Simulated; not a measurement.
## TeMoS (2H monolayer): band edges against the vacuum level

Wanted: ionisation potential and electron affinity of TeMoS (2H monolayer) from density functionals and G0W0.

Calculated with an electronic-structure code; density functionals and G0W0, plane waves, PAW, Coulomb interaction cut off across the vacuum.

## 1. Starting point

The cell holds 3 atoms: 1 Mo, 1 S and 1 Te. Its edges and angles: a = 3.293 Å, b = 3.293 Å, c = 29.900 Å, α = 90.0°, β = 90.0°, γ = 120.0°. Vacuum lies along c.

The structure was relaxed with LDA. The runs that relaxed it are not among those shown. Spin-orbit coupling is left out unless a step names it. The Coulomb interaction is cut off across the vacuum.

## 2. LDA, 6×6×1 mesh

The cheap functional maps the bands first; the places of the edges decide which points the dearer methods must see.

This step: DFT, LDA, plane waves, PAW; PAW set soft_1.

The input, input.yaml:

```yaml
crystal:
  lattice:
    - [3.2925139257, 0.0, 0.0]
    - [-1.6462569628, 2.851400702, 0.0]
    - [0.0, 0.0, 29.9]
  atoms:
    - { symbol: Mo, position: [0.3333333333, 0.6666666667, 0.5071447089] }
    - { symbol: S, position: [0.6666666667, 0.3333333333, 0.5560503615] }
    - { symbol: Te, position: [0.6666666667, 0.3333333333, 0.4439496385] }
  periodic: [true, true, false]
kpoints:
  mp_grid: { grid: [6, 6, 1] }
  band_path:
    path:
      - [0, 0, 0]
      - [0.5, 0, 0]
      - [0.3333333333333, 0.3333333333333, 0]
      - [0, 0, 0]
    npoints: 10
hamiltonian:
  xc: lda
  pseudopotentials: { kind: paw, paw: { folder: soft_1 }, xc_functional: pbe }
scf:
  occupations: { method: fermi_dirac, width: 0.02 }
  n_extra_bands: 5
output:
  eigenvalues: true
  write_density: true
  write_potential: true
  elf: true
  volumetric_format: npy
```

Run with:

```
> dft run input.yaml --threads 4 --pin off --max-ram 17510MiB --backend cpu --events-out ev --progress --plain --runs-dir out
```

Numbers of over 12 decimals in the logs are rounded to 6 here.

Log:

```text
scf.n_extra_bands = 5 over 18 filled bands (N_el = 36.0): the run solves 23 bands
Engine: dft, aarch64-unknown-linux-gnu
Pseudopotentials: kind: paw
Pseudopotential: Mo, paw, valence charge 14, recommended cutoff 420 eV (normal), soft_1/Mo.paw
Pseudopotential: S, paw, valence charge 6, recommended cutoff 420 eV (normal), soft_1/S.paw
Pseudopotential: Te, paw, valence charge 16, recommended cutoff 420 eV (normal), soft_1/Te.paw
Functional definition: SPW92
  exchange = slater_x
  correlation = pw_c
Crystal: 3 atoms, lattice volume = 280.709 Å³
Basis set: ecut = 420 eV, 5583 PW (Γ)
Bands: 23, of which v1, the nominal top of the filled ones, is band 18 counted from 1 (17 counted from 0)
Symmetry: 6 space group operations
Space group: P3m1 (ITA 156), of the structure as read, at distance tolerance 6.5e-5 Å
k-points: 7 of 36 (time reversal used)
Non-local potential: Mo, projectors of the file, l = 0: 3, l = 1: 2, l = 2: 2, l = 3: 1
Non-local potential: S, projectors of the file, l = 0: 2, l = 1: 2, l = 2: 1
Non-local potential: Te, projectors of the file, l = 0: 2, l = 1: 2, l = 2: 2, l = 3: 1
PAW form: soft (Blöchl's): semilocal exchange-correlation on the pseudo side does not see the compensation charge
PAW frozen core: Mo, regenerated for the run's functional, and the local potential with it (the file was generated under x = pbe(κ = 0.804, μ = 0.219515), c = pbe(β = 0.066725))
PAW frozen core: S, regenerated for the run's functional, and the local potential with it (the file was generated under x = pbe(κ = 0.804, μ = 0.219515), c = pbe(β = 0.066725))
PAW frozen core: Te, regenerated for the run's functional, and the local potential with it (the file was generated under x = pbe(κ = 0.804, μ = 0.219515), c = pbe(β = 0.066725))
PAW one-centre angular grid: Mo, 590 points (default); XC on 64 Gauss nodes
PAW one-centre angular grid: S, 110 points (default); XC on 64 Gauss nodes
PAW one-centre angular grid: Te, 590 points (default); XC on 64 Gauss nodes
Initial density: superposition of atomic densities (neutral atoms: chi_scale 0, normalization atom)
Initial wavefunctions: pseudopotential atomic-orbital guess
Functional: x = slater, c = lda
SCF iter   1: F=—  HF=-12542.453595 eV  |F-HF|=—  |Δ(HF+E_count)|=         —  Δρ=3.14e-2  dr2=4.95e0  ethr=3.10e-3  ⟨swp⟩=18.3  Hψ=1571  notcnv=0
preconditioner: auto → Resta (q_TF=auto, 1.937 Å⁻¹)  ε∞=2.1  [insulator: Δε(μ)=1.615 eV  Ē_g=8.802 eV  σ=0.020 eV  W_gap=1.00  n_scr=18 (ndim 8)  ℏωp=9.4 eV  f_vac=0.748  D(μ)=0.00/eV (n_scr^D=0)  ε∞_Penn≈2.1  vacuum switching on, ρ_ref=5.6e-3 e/Å³]
SCF iter   2: F=—  HF=-12541.999223 eV  |F-HF|=—  |Δ(HF+E_count)|=   4.54e-1  Δρ=2.14e-2  dr2=6.93e0  ethr=3.10e-3  ⟨swp⟩=4.7  Hψ=489  notcnv=0  defer=7
SCF iter   3: F=—  HF=-12541.375023 eV  |F-HF|=—  |Δ(HF+E_count)|=   6.24e-1  Δρ=9.31e-3  dr2=8.36e-1  ethr=3.10e-3  ⟨swp⟩=5.3  Hψ=406  notcnv=0  defer=4
SCF iter   4: F=—  HF=-12541.314254 eV  |F-HF|=—  |Δ(HF+E_count)|=   6.08e-2  Δρ=7.21e-3  dr2=3.77e-1  ethr=2.32e-3  ⟨swp⟩=3.3  Hψ=267  notcnv=0  defer=5
SCF iter   5: F=—  HF=-12541.271874 eV  |F-HF|=—  |Δ(HF+E_count)|=   4.24e-2  Δρ=2.57e-3  dr2=1.38e-2  ethr=1.05e-3  ⟨swp⟩=2.1  Hψ=218  notcnv=0  defer=5
SCF iter   6: F=—  HF=-12541.276053 eV  |F-HF|=—  |Δ(HF+E_count)|=   4.18e-3  Δρ=1.27e-3  dr2=6.07e-3  ethr=3.84e-5  ⟨swp⟩=3.0  Hψ=388  notcnv=0  defer=7
SCF iter   7: F=—  HF=-12541.274835 eV  |F-HF|=—  |Δ(HF+E_count)|=   1.22e-3  Δρ=3.33e-4  dr2=4.52e-4  ethr=1.69e-5  ⟨swp⟩=3.1  Hψ=337  notcnv=0  defer=7
SCF iter   8: F=—  HF=-12541.274812 eV  |F-HF|=—  |Δ(HF+E_count)|=   2.31e-5  Δρ=2.36e-4  dr2=2.13e-4  ethr=1.26e-6  ⟨swp⟩=2.9  Hψ=303  notcnv=0  defer=7
SCF iter   9: F=—  HF=-12541.274766 eV  |F-HF|=—  |Δ(HF+E_count)|=   4.59e-5  Δρ=9.15e-5  dr2=3.74e-5  ethr=5.90e-7  ⟨swp⟩=3.0  Hψ=285  notcnv=0  defer=7
SCF iter  10: F=—  HF=-12541.274643 eV  |F-HF|=—  |Δ(HF+E_count)|=   1.23e-4  Δρ=1.15e-5  dr2=4.25e-7  ethr=1.04e-7  ⟨swp⟩=4.1  Hψ=370  notcnv=0  defer=7
SCF iter  11: F=-12541.274643 eV  HF=-12541.274643 eV  |F-HF|=1.58e-8  |Δ(HF+E_count)|=   3.44e-8  Δρ=2.78e-6  dr2=3.14e-8  ethr=2.78e-10  ⟨swp⟩=16.9  Hψ=797  notcnv=0
SCF 1 converged in 11 iterations: F = -12541.274643 eV  dr2 = 3.14e-8
[...]
NSCF: frozen V_eff on 31 k-points
WARN: The output density's exchange-correlation potential varies sharply where the density is thin. Do not read a vacuum level from v_tot or v_xc, or from such a field of the output density. On a cell that repeats whose density bears no net charge and no dipole along the vacuum's axis use v_es (v_loc + v_h of the components); under efield.dipole_correction with no amplitude use v_es + v_field, which holds any externa [...]
SCF converged after 11 iterations
Free energy (F): -12541.274643 eV
Harris-Foulkes:  -12541.274643 eV  (|F-HF|=1.58e-8)
Internal energy: -12541.274643 eV  (E = F + TS)
E sigma→0 (E₀):  -12541.274643 eV
Fermi energy:    -4.821463 eV
--- Per-component energies (eV) ---
  E_band       = -981.584637
  E_kinetic    = 705.311120
  E_local      = -76360.421616  (includes V_loc(G=0)·N_el)
  E_nonlocal   = 261.901173
  E_hartree    = 37695.791397
  E_xc         = -386.471734
  E_vxc        = -406.276819  (∫ρ·V_xc dr)
  E_paw        = -8196.779597  (= ΣΔE_a)
  E_vpaw       = -573.675139  (= ΣTr[D̂ρ^β])
  E_aug_tail   = 0.000116  (compensation charges beyond the density's cutoff)
  E_ewald      = 33738.089843
  E_core_change = 1.304655  (= ΣΔE_core)
  E_smearing   = -0.000000  (= −TS)
  E_closure    = 0.000000  (closes the sum)
  Σ components = -12541.274643   (vs F -12541.274643, Δ=0.00e0)
--- Band table (eV; the first three rows and the last of 7) ---
  k-point 0: bands = [... 14 lower, -8.0668, -6.3714, -6.3714, -5.4144, -2.6782 (-2.6782°), -2.6782 (-2.6782°), -1.5150, -1.5150, ... 1 higher]
  k-point 1: bands = [... 14 lower, -8.0065, -6.8915, -6.5954, -5.6182, -3.3912, -2.8687, -2.7036, -1.7929, ... 1 higher]
  k-point 2: bands = [... 14 lower, -8.2889, -7.4460, -6.3550, -6.2495, -3.9777, -3.4301, -2.2774, -1.4932, ... 1 higher]
  k-point 6: bands = [... 14 lower, -8.8498, -8.6263, -7.4984, -5.7700, -4.1915, -3.2022, -2.3560, -0.9400, ... 1 higher]
  ° read free of the cell's end (the report's vacuum.weakly_bound_levels)
```

Wall time 3.3 s (4 threads of Arm Neoverse V2, shared host); peak memory 0.51 GiB.

In the SCF lines HF is the Harris–Foulkes energy and dr2 the Hartree energy of the density residual, in eV; the loop may stop once dr2 is under the threshold and the program's other checks hold. Hψ counts applications of the Hamiltonian.

Numbers from this step:

```yaml
filled_bands: 18
gap: 1.191 eV
valence_top_at: k = (0.050, 0.000, 0.000)
conduction_bottom_at: k = (0.200, 0.200, 0.000)
least_direct_gap: 1.579 eV
cell_height: 29.9 Å
thickness_between_outer_atoms: 3.352 Å
ionisation_potential_top_face: 6.135 eV
electron_affinity_top_face: 4.944 eV
```

The gap is indirect, with the least direct gap 0.39 eV higher.

Planar mean of the electrostatic potential energy against height above the sheet's middle:

height above the sheet's middle (Å), planar mean of the electrostatic potential energy (eV) and a bar from the least value:
```
     -8.5       -0.7 ############################
     -8.0       -0.7 ############################
     -7.5       -0.7 ############################
     -7.0       -0.7 ############################
     -6.5       -0.7 ############################
     -6.0       -0.7 ############################
     -5.5       -0.7 ############################
     -5.0       -0.7 ############################
     -4.5       -0.7 ############################
     -4.0       -0.8 ############################
     -3.5       -1.2 ###########################
     -3.0       -2.6 #########################
     -2.5       -8.7 #################
     -2.0      -14.2 #########
     -1.5      -13.9 #########
     -1.0      -13.0 ###########
     -0.5      -12.0 ############
      0.0      -20.5 
      0.5      -19.5 #
      1.0      -12.8 ###########
      1.5      -13.3 ##########
      2.0      -11.0 ##############
      2.5       -3.1 #########################
      3.0        0.0 #############################
      3.5        0.6 ##############################
      4.0        0.7 ##############################
      4.5        0.7 ##############################
      5.0        0.7 ##############################
      5.5        0.7 ##############################
      6.0        0.7 ##############################
      6.5        0.7 ##############################
      7.0        0.7 ##############################
      7.5        0.7 ##############################
      8.0        0.7 ##############################
      8.5        0.7 ##############################
```

## 3. HSE06, 6×6×1 mesh

The screened hybrid is the usual rung above semilocal functionals: a quarter of exact exchange, cut off beyond a few ångström.

This step: DFT, HSE06, plane waves, PAW; PAW set soft_1.

input.yaml, the sections that differ from step 2:

```yaml
kpoints:
  mp_grid: { grid: [6, 6, 1] }
  band_path:
    path:
      - [0.0, 0.0, 0.0]
      - [0.5, 0.0, 0.0]
      - [0.3333333333, 0.3333333333, 0.0]
      - [0.05, 0.0, 0.0]
      - [0.2, 0.2, 0.0]
    npoints: 1
hamiltonian:
  xc: hse06
  pseudopotentials: { kind: paw, paw: { folder: soft_1 } }
scf:
  occupations: { method: fixed }
  n_extra_bands: 5
# crystal, output: as in step 2
```

Log:

```text
[...]
davidson cushion auto → on  (no smearing: the cushion is to keep the highest requested band from converging to the state above it; pin scf.eigensolver.cushion to override)
Crystal: 3 atoms, lattice volume = 280.709 Å³
Basis set: ecut = 420 eV, 5583 PW (Γ)
Bands: 23, of which v1, the nominal top of the filled ones, is band 18 counted from 1 (17 counted from 0)
[... 1 set-up line left out ...]
[...]
k-points: 7 of 36 (time reversal used)
[...]
iter 1 solved again at ethr=1.39e-2 eV; its pass at ethr=1.00e-1 eV (dr2=5.01e0 eV) is discarded
[...]
SCF iter  10: F=-12839.633794 eV  HF=-12839.633799 eV  |F-HF|=4.48e-6  |Δ(HF+E_count)|=   1.49e-5  Δρ=4.69e-5  dr2=6.57e-6  ethr=1.28e-6  ⟨swp⟩=4.9  Hψ=469  notcnv=0  defer=3
SCF 1 stopped early in 10 iterations: F = -12839.633794 eV  dr2 = 6.57e-6
[...]
NSCF: frozen V_eff on 5 k-points
[...]
hybrid SCF converged: 2 outer / 10 inner (+10 warm-up), last move |dexx| = 6.04e-7 eV, tail = 1.39e-7 eV
Stability not checked: this state was not tested for a lower state beside it, because the functional holds exact exchange (a hybrid, or Hartree-Fock), whose exchange loop this test does not read (fock_operator; see scf.lower_state_search)
Free energy (F): -12846.580618 eV
Frozen-core exchange: fock
[...]
Internal energy: -12846.580618 eV  (E = F + TS)
E sigma→0 (E₀):  -12846.580618 eV
Fermi energy:    -5.576812 eV
[...]
--- Band table (eV; the first three rows and the last of 7) ---
  k-point 0: bands = [... 14 lower, -8.5610, -6.6285, -6.6285, -5.5768, -2.1348, -2.1348, -1.3074, -0.8975, ... 1 higher]
  k-point 1: bands = [... 14 lower, -8.5158, -7.2223, -6.8883, -5.8481, -2.9258, -2.2870, -2.1947, -1.1761, ... 1 higher]
  k-point 2: bands = [... 14 lower, -8.8357, -7.8855, -6.6634, -6.5325, -3.5712, -2.9999, -1.6419, -0.8115, ... 1 higher]
  k-point 6: bands = [... 14 lower, -9.5249, -9.2127, -8.0058, -5.8958, -3.8365, -2.7353, -1.7771, -0.1366, ... 1 higher]
  the weakly bound empty levels are not read free of the cell's end (exact_exchange)
```

Run time: 56 s. Hardware: 4 threads; peak memory 3.8 GiB.

This step gave:

```
gap                             : 1.708 eV
valence top at                  : Γ
conduction bottom at            : k = (0.200, 0.200, 0.000)
least direct gap                : 2.059 eV
cell height                     : 29.9 Å
thickness between outer atoms   : 3.352 Å
ionisation potential (top face) : 6.378 eV
electron affinity (top face)    : 4.670 eV
exact-exchange fraction         : 0.25
```

The gap stands +0.52 eV against LDA.

## 4. G0W0@LDA, 185 bands, 6×6×1 mesh

G0W0 replaces the xc potential by the self-energy, built once from these orbitals. Only a window of levels is corrected, while the sums run over the empty bands that the input names. This step takes PAW set soft_1 files.

This step: G0W0 on LDA, plane waves, PAW; PAW set soft_1.

The input, input.yaml:

```yaml
crystal:
  lattice:
    - [3.2925139257, 0.0, 0.0]
    - [-1.6462569628, 2.851400702, 0.0]
    - [0.0, 0.0, 29.9]
  atoms:
    - { symbol: Mo, position: [0.3333333333, 0.6666666667, 0.5071447089] }
    - { symbol: S, position: [0.6666666667, 0.3333333333, 0.5560503615] }
    - { symbol: Te, position: [0.6666666667, 0.3333333333, 0.4439496385] }
  periodic: [true, true, false]
kpoints:
  mp_grid: { grid: [6, 6, 1] }
hamiltonian:
  xc: lda
  pseudopotentials: { kind: paw, paw: { folder: soft_1 }, xc_functional: pbe }
scf:
  occupations: { method: fixed }
gw:
  n_empty_bands: 167
  ecut_chi: 41
  qp_bands: [v2, c2]
  qp_kpoints: band_edges
  screening: { model: contour_deformation }
```

Log:

```text
[...]
Crystal: 3 atoms, lattice volume = 280.709 Å³
Basis set: ecut = 420 eV, 5583 PW (Γ)
Bands: 22, of which v1, the nominal top of the filled ones, is band 18 counted from 1 (17 counted from 0)
[... 1 set-up line left out ...]
[...]
k-points: 7 of 36 (time reversal used)
[...]
3    19     -3.6101   -16.3362    -3.9503   -21.5101  0.7021    -2.2925    -2.3865  root ?
[...]
6    17     -7.4986   -19.0781     2.4942   -16.8124  0.6978    -7.2711    -7.2701  root
     6    18     -5.7703   -18.3760     0.6758   -18.2429  0.7163    -5.2339    -5.2276  root
     6    19     -4.1917   -15.5983    -3.5258   -20.2770  0.7102    -2.9654    -3.0389  root
     6    20     -3.2024   -13.3604    -3.7424   -18.1537  0.7191    -2.0954    -2.1515  root
[key lines of the parts left out:]
SCF converged after 11 iterations
Free energy (F): -12541.274643 eV
Fermi energy:    -5.414606 eV
```

The job ended after 33 s (4 threads; peak memory 1.4 GiB).

This step gave:

| Property | Result |
| --- | --- |
| bands summed | 185 |
| plane waves in the screening matrix | 169 |
| G0W0 gap on the mesh | 1.894 eV |
| k of the valence top | 0, 0, 0 |
| k of the conduction bottom | 0.1667, 0.1667, 0 |
| starting gap on the mesh | 1.223 eV |
| least direct G0W0 gap on the computed points | 2.189 eV |

The gap on the mesh goes from 1.22 eV to 1.89 eV, a correction of +0.67 eV. Between the two edge states, bare exchange in place of the xc potential would open the gap by 5.01 eV, and correlation takes back 4.34 eV. The start differs from the 1.19 eV found before because this mesh misses an edge.

## 5. G0W0@LDA, 432 bands, 6×6×1 mesh

Another rung: the empty bands reach about as high as the screening cutoff, so the two stay in balance.

Edit input.yaml of step 4 so:

```diff
@@ -17,5 +17,6 @@
   occupations: { method: fixed }
+  convergence: { dr2_threshold: 1.0e-10 }
 gw:
-  n_empty_bands: 167
-  ecut_chi: 41
+  n_empty_bands: 414
+  ecut_chi: 75.0
   qp_bands: [v2, c2]
```

Log:

```text
[...]
Crystal: 3 atoms, lattice volume = 280.709 Å³
Basis set: ecut = 420 eV, 5583 PW (Γ)
Bands: 22, of which v1, the nominal top of the filled ones, is band 18 counted from 1 (17 counted from 0)
[... 1 set-up line left out ...]
[...]
k-points: 7 of 36 (time reversal used)
[...]
1    20     -2.8684   -13.4296    -4.1969   -18.4071  0.7048    -2.0633    -2.0878  root
[...]
6    17     -7.4980   -19.0781     2.2023   -16.8125  0.6924    -7.5616    -7.5614  root
     6    18     -5.7697   -18.3761     0.3702   -18.2429  0.7100    -5.5339    -5.5326  root
     6    19     -4.1912   -15.5984    -3.8272   -20.2770  0.7022    -3.3115    -3.3398  root
     6    20     -3.2019   -13.3605    -4.0162   -18.1537  0.7125    -2.3980    -2.4249  root
[key lines of the parts left out:]
SCF converged after 15 iterations
Free energy (F): -12541.274643 eV
Fermi energy:    -5.414084 eV
```

The job ended after 2.6 min (4 threads; peak memory 3.7 GiB; 9.9 min of CPU time).

Numbers from this step:

- bands summed: 432
- plane waves in the screening matrix: 421
- G0W0 gap on the mesh: 1.904 eV
- k of the valence top: 0, 0, 0
- k of the conduction bottom: 0.1667, 0.1667, 0
- starting gap on the mesh: 1.223 eV
- least direct G0W0 gap on the computed points: 2.193 eV

Against the run with 6×6×1 mesh, 167 empty bands, screening to 41 eV, PAW set soft_1 files, the gap moves by +0.009 eV.

## 6. Edges on one scale

Energies in eV below the vacuum level of the top face. Times are wall times on 4 threads of Arm Neoverse V2, shared host, good to a factor of about two.

```
              level   mesh  ionisation potential  electron affinity  difference     time
                LDA  6×6×1                  6.14               4.94        1.19    3.3 s
              HSE06  6×6×1                  6.38               4.67        1.71     56 s
G0W0@LDA, 185 bands  6×6×1                  5.76               3.87        1.89     33 s
G0W0@LDA, 432 bands  6×6×1                  6.05               4.15        1.90  2.6 min
```

## 7. Summary of results

| Item | Value |
| --- | --- |
| LDA | IP 6.14 eV, EA 4.94 eV |
| HSE06 | IP 6.38 eV, EA 4.67 eV |
| G0W0@LDA, 432 bands (short of the band limit) | IP 6.05 eV, EA 4.15 eV |
| estimated G0W0 limit | IP 6.27 eV, EA 4.36 eV |
| known limits | not at the basis limit; coarse mesh for a sheet; no spin-orbit coupling |

**Reading.** From 185 to 432 bands the ionisation potential grows by +0.29 eV while the gap changes by +0.01 eV. A line in one over the bands estimates limits of 6.27 eV and 4.36 eV. The sheet has a dipole: the vacuum levels of its two faces differ (by 1.44 eV in one of the runs), so the bottom face's values shift. The 6×6×1 mesh misses a band edge: over a band path and the mesh of a run apart the LDA gap is 1.19 eV, so the G0W0 gap over the zone may lie about 0.03 eV below its value on the mesh. Absolute G0W0 levels, the valence edge above all, usually converge more slowly with bands than the gap, and all values hold for this one mesh. The mesh in the plane is coarse for a sheet; gap and any exciton binding can still move on denser ones. The many-body steps are scalar-relativistic: spin-orbit coupling is not in them.

[Paths, hosts, dates, memory and timing lines, banners, echoed tables and standing remarks are left out of the program output.]

[Logs are printed without paths, hosts, clocks, repeated set-up lines and the standing remarks that a program may print on its own settings, such as how far it seeks lower states.]

[Runs of the session that timed out or met a known fault of the program may be left out.]

[Cells called generated may have been cut or substituted from an entry of the Crystallography Open Database or the Materials Project.]

[Hosts, paths, dates, database ids (printed as entryN), source tags and the programs' standing remarks are cut or masked in the printed files.]
